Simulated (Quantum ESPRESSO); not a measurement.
# Carriers in CdPbS2 (invented, CuAu-ordered zincblende type), part 4 of 7

Wanted: the gap, valleys, effective masses and constant-relaxation-time transport of CdPbS2 (invented, CuAu-ordered zincblende type).

Quantum ESPRESSO 7.5; DFT PBEsol, scalar-relativistic, plane waves, GBRV ultrasoft pseudopotentials.

So far, gap on the ground-state mesh (eV): step 3 (relaxing the structure) 1.03. The relaxed cell has a = 4.309, c = 6.315 Å (conventional setting).

## (5) Band mesh and path

A mesh of 14×14×10 points at fixed density shows where the extrema lie and feeds the interpolation.

Contents of nscf.in:

```
&control
  verbosity = 'high'
   calculation = 'nscf'
   prefix = 'x'
   outdir = './tmp'
   pseudo_dir = './pseudo'
/
&system
  nbnd = 29
   ibrav = 0
   nat = 4
   ntyp = 3
   ecutwfc = 40.0
   ecutrho = 240.0
   occupations = 'smearing'
   smearing = 'mv'
   degauss = 0.02
/
&electrons
  diago_full_acc = .true.
  diago_thr_init = 1.0d-9
   conv_thr = 1.0d-12
   mixing_beta = 0.7
   electron_maxstep = 100
/
ATOMIC_SPECIES
 Cd    112.4140  Cd.upf
 Pb    207.2000  Pb.upf
 S      32.0600  S.upf
CELL_PARAMETERS angstrom
     4.309475268    0.000000000    0.000000000
     0.000000000    4.309475268    0.000000000
     0.000000000    0.000000000    6.314595757
ATOMIC_POSITIONS crystal
 Cd     0.000000000   0.000000000   0.000000000
 Pb     0.500000000   0.500000000   0.500000000
 S      0.000000000   0.500000000   0.214411808
 S      0.500000000   0.000000000   0.785588192
K_POINTS automatic
 14 14 10 0 0 0
```

On the command line:

```sh
$ OMP_NUM_THREADS=1 mpirun -n 4 pw.x -nk 4 -in nscf.in > nscf.out
```

The program printed:

```text
[banner, memory and clock lines left out]
Program PWSCF v.7.5

     Atomic positions and unit cell read from directory:
     ./tmp/x.save/

     Message from routine setup:
     using ibrav=0 with symmetry is DISCOURAGED, use correct ibrav instead

     G-vector sticks info

     bravais-lattice index     =            0
     lattice parameter (alat)  =       8.1437  a.u.
     unit-cell volume          =     791.3907 (a.u.)^3
     number of atoms/cell      =            4
     number of atomic types    =            3
     number of electrons       =        38.00
     number of Kohn-Sham states=           29
     kinetic-energy cutoff     =      40.0000  Ry
     charge density cutoff     =     240.0000  Ry
     Exchange-correlation= SLA  PW   PSX  PSC
                           (   1   4  10   8   0   0   0)

     celldm(1)=   8.143728  celldm(2)=   0.000000  celldm(3)=   0.000000
     celldm(4)=   0.000000  celldm(5)=   0.000000  celldm(6)=   0.000000

     crystal axes: (cart. coord. in units of alat)
               a(1) = (   1.000000   0.000000   0.000000 )
               a(2) = (   0.000000   1.000000   0.000000 )
               a(3) = (   0.000000   0.000000   1.465282 )

     reciprocal axes: (cart. coord. in units 2 pi/alat)
               b(1) = (  1.000000  0.000000  0.000000 )
               b(2) = (  0.000000  1.000000  0.000000 )
               b(3) = (  0.000000  0.000000  0.682463 )

     PseudoPot. # 1 for Cd read from file:
     ./pseudo/Cd.upf
     Pseudo is Ultrasoft + core correction, Zval = 12.0
     Using radial grid of  889 points,  6 beta functions with:
                l(1) =   0
                l(2) =   0
                l(3) =   1
                l(4) =   1
                l(5) =   2
                l(6) =   2
     Q(r) pseudized with  6 coefficients,  rinner =    1.000   1.000   1.000
                                                       1.000   1.000

     PseudoPot. # 2 for Pb read from file:
     ./pseudo/Pb.upf
     Pseudo is Ultrasoft + core correction, Zval = 14.0
     Using radial grid of  899 points,  6 beta functions with:
                l(1) =   0
                l(2) =   0
                l(3) =   1
                l(4) =   1
                l(5) =   2
                l(6) =   2
     Q(r) pseudized with  6 coefficients,  rinner =    1.000   1.000   1.000
                                                       1.000   1.000

     PseudoPot. # 3 for S  read from file:
     ./pseudo/S.upf
     Pseudo is Ultrasoft + core correction, Zval =  6.0
     Using radial grid of  907 points,  6 beta functions with:
                l(1) =   0
                l(2) =   0
                l(3) =   1
                l(4) =   1
                l(5) =   2
                l(6) =   2
     Q(r) pseudized with  8 coefficients,  rinner =    1.300   1.300   1.300
                                                       1.300   1.300

     atomic species   valence    mass     pseudopotential
     Cd               12.00   112.41400     Cd( 1.00)
     Pb               14.00   207.20000     Pb( 1.00)
     S                 6.00    32.06000     S ( 1.00)

      8 Sym. Ops. (no inversion) found

   Cartesian axes

     site n.     atom                  positions (alat units)
         1        Cd     tau(   1) = (   0.0000000   0.0000000   0.0000000  )
         2        Pb     tau(   2) = (   0.5000000   0.5000000   0.7326409  )
         3        S      tau(   3) = (   0.0000000   0.5000000   0.3141737  )
         4        S      tau(   4) = (   0.5000000   0.0000000   1.1511081  )

   Crystallographic axes

     site n.     atom                  positions (cryst. coord.)
         1        Cd     tau(   1) = (  0.0000000  0.0000000  0.0000000  )
         2        Pb     tau(   2) = (  0.5000000  0.5000000  0.5000000  )
         3        S      tau(   3) = (  0.0000000  0.5000000  0.2144118  )
         4        S      tau(   4) = (  0.5000000  0.0000000  0.7855882  )

     number of k points=   216  Marzari-Vanderbilt smearing, width (Ry)=  0.0200
                       cart. coord. in units 2pi/alat
        k(    1) = (   0.0000000   0.0000000   0.0000000), wk =   0.0010204
        k(    2) = (   0.0000000   0.0000000   0.0682463), wk =   0.0020408
        k(    3) = (   0.0000000   0.0000000   0.1364925), wk =   0.0020408
        k(    4) = (   0.0000000   0.0000000   0.2047388), wk =   0.0020408
        k(    5) = (   0.0000000   0.0000000   0.2729850), wk =   0.0020408
        k(    6) = (   0.0000000   0.0000000  -0.3412313), wk =   0.0010204
        [...]

                       cryst. coord.
        k(    1) = (   0.0000000   0.0000000   0.0000000), wk =   0.0010204
        k(    2) = (   0.0000000   0.0000000   0.1000000), wk =   0.0020408
        k(    3) = (   0.0000000   0.0000000   0.2000000), wk =   0.0020408
        k(    4) = (   0.0000000   0.0000000   0.3000000), wk =   0.0020408
        k(    5) = (   0.0000000   0.0000000   0.4000000), wk =   0.0020408
        k(    6) = (   0.0000000   0.0000000  -0.5000000), wk =   0.0010204
        [...]

     Dense  grid:    49627 G-vectors     FFT dimensions: (  45,  45,  60)

     Smooth grid:    27061 G-vectors     FFT dimensions: (  36,  36,  50)

     Dynamical RAM for                 wfc:       1.50 MB

     Dynamical RAM for     wfc (w. buffer):       1.50 MB

     Dynamical RAM for           str. fact:       2.27 MB

     Dynamical RAM for           local pot:       0.00 MB

     Dynamical RAM for          nlocal pot:       3.71 MB

     Dynamical RAM for                qrad:       3.73 MB

     Dynamical RAM for          rho,v,vnew:       5.05 MB

     Dynamical RAM for           G-vectors:       3.05 MB

     Dynamical RAM for          h,s,v(r/c):       0.15 MB

     Dynamical RAM for          <psi|beta>:       0.03 MB

     Dynamical RAM for                 psi:       2.99 MB

     Dynamical RAM for                hpsi:       2.99 MB

     Dynamical RAM for                spsi:       2.99 MB

     Dynamical RAM for      wfcinit/wfcrot:       3.01 MB

     Dynamical RAM for           addusdens:      36.16 MB

     Check: negative core charge=   -0.000004

     The potential is recalculated from file :
     ./tmp/x.save/charge-density

     negative rho (up, down):  3.656E-02 0.000E+00
     Starting wfcs are   26 randomized atomic wfcs +    3 random wfcs

     Band Structure Calculation
     Davidson diagonalization with overlap

     Computing kpt #:     1  of    54 on this pool

     Computing kpt #:     2  of    54 on this pool

     Computing kpt #:     3  of    54 on this pool

     Computing kpt #:     4  of    54 on this pool

     Computing kpt #:     5  of    54 on this pool

     Computing kpt #:     6  of    54 on this pool

     Computing kpt #:     7  of    54 on this pool

     Computing kpt #:     8  of    54 on this pool

     Computing kpt #:     9  of    54 on this pool
     c_bands:  1 eigenvalues not converged

     Computing kpt #:    10  of    54 on this pool

     Computing kpt #:    11  of    54 on this pool

     Computing kpt #:    12  of    54 on this pool

     Computing kpt #:    13  of    54 on this pool

     Computing kpt #:    14  of    54 on this pool

     Computing kpt #:    15  of    54 on this pool

     Computing kpt #:    16  of    54 on this pool

[...]
c_bands:  2 eigenvalues not converged

[...]
c_bands:  2 eigenvalues not converged

[...]
c_bands:  2 eigenvalues not converged

[...]
c_bands:  1 eigenvalues not converged

[...]
c_bands:  3 eigenvalues not converged

[...]
c_bands:  2 eigenvalues not converged

[...]
c_bands:  2 eigenvalues not converged

[...]
c_bands:  3 eigenvalues not converged

[...]
c_bands:  3 eigenvalues not converged

     Computing kpt #:    47  of    54 on this pool

     Computing kpt #:    48  of    54 on this pool

     Computing kpt #:    49  of    54 on this pool

     Computing kpt #:    50  of    54 on this pool

     Computing kpt #:    51  of    54 on this pool
     c_bands:  4 eigenvalues not converged

     Computing kpt #:    52  of    54 on this pool
     c_bands:  2 eigenvalues not converged

     Computing kpt #:    53  of    54 on this pool

     Computing kpt #:    54  of    54 on this pool

     ethr =  1.00E-09,  avg # of iterations =100.9

     End of band structure calculation

          k = 0.0000 0.0000 0.0000 (  3421 PWs)   bands (ev):

   -10.8920 -10.7963 -10.7841 -10.7841 -10.7540  -7.1855  -6.3682  -2.5196
    -2.5196  -2.4966  -2.1749  -2.1678  -1.7073   2.9792   2.9792   3.4543
     4.2892   4.5809   4.5809   7.4392   7.7869   9.0256   9.0256   9.9049
    12.1735  13.1796  13.9224  13.9224  14.0573

          k = 0.0000 0.0000 0.0682 (  3388 PWs)   bands (ev):

   -10.8921 -10.7963 -10.7841 -10.7841 -10.7540  -7.1692  -6.3891  -2.5304
    -2.5201  -2.5201  -2.2321  -2.1678  -1.5811   3.0076   3.0076   3.2613
     4.4896   4.5306   4.5306   7.4169   7.8295   9.0791   9.0791   9.7936
    12.1631  13.2788  13.7860  13.7860  14.0609

          k = 0.0000 0.0000 0.1365 (  3368 PWs)   bands (ev):

   -10.8922 -10.7963 -10.7841 -10.7841 -10.7537  -7.1220  -6.4484  -2.6236
    -2.5215  -2.5215  -2.2922  -2.1677  -1.3314   2.9143   3.0904   3.0904
     4.3924   4.3924   4.8604   7.3401   7.9576   9.2221   9.2221   9.5457
    12.0214  13.4701  13.4701  13.6326  14.0676

          k = 0.0000 0.0000 0.2047 (  3372 PWs)   bands (ev):

   -10.8924 -10.7963 -10.7842 -10.7842 -10.7535  -7.0492  -6.5362  -2.7265
    -2.5233  -2.5233  -2.3167  -2.1678  -1.0739   2.5854   3.2196   3.2196
     4.1985   4.1985   5.2344   7.2017   8.1631   9.2739   9.4071   9.4071
    11.8002  13.1246  13.1246  13.4614  14.0128

     [... levels at further points cut ...]
          k =-0.5000-0.5000-0.3412 (  3384 PWs)   bands (ev):

   -10.8354 -10.8354 -10.8193 -10.7969 -10.7324  -6.2899  -6.2899  -2.4062
    -2.3316  -2.3023  -2.2212  -2.0178  -2.0178   0.8954   2.3717   2.4907
     2.4907   2.9254   5.8175   8.3486   8.3486  10.2624  10.5882  10.5882
    10.8056  11.4092  13.5072  14.0393  15.3134

     the Fermi energy is     6.5266 ev
     (compare with:     6.5164 eV, computed in scf)

     XML data file, pseudopotentials, collected wavefunctions
```

Run time: 3.2 min. Hardware: 4 MPI ranks of Arm Neoverse V1, shared host; peak memory 0.09 GiB; 13 min of CPU time.

Numbers from this step:

```
gap on the band mesh : 1.034 eV
```

(Continued in part 5 of 7.)

[Launcher and loader lines and one remark on files are left out of these logs.]

[Logs are printed without paths, hosts, clocks, repeated set-up lines and the standing remarks that a program may print on its own settings, such as how far it seeks lower states.]

[Hosts, paths, dates, database ids (printed as entryN), source tags and the programs' standing remarks are cut or masked in the printed files.]
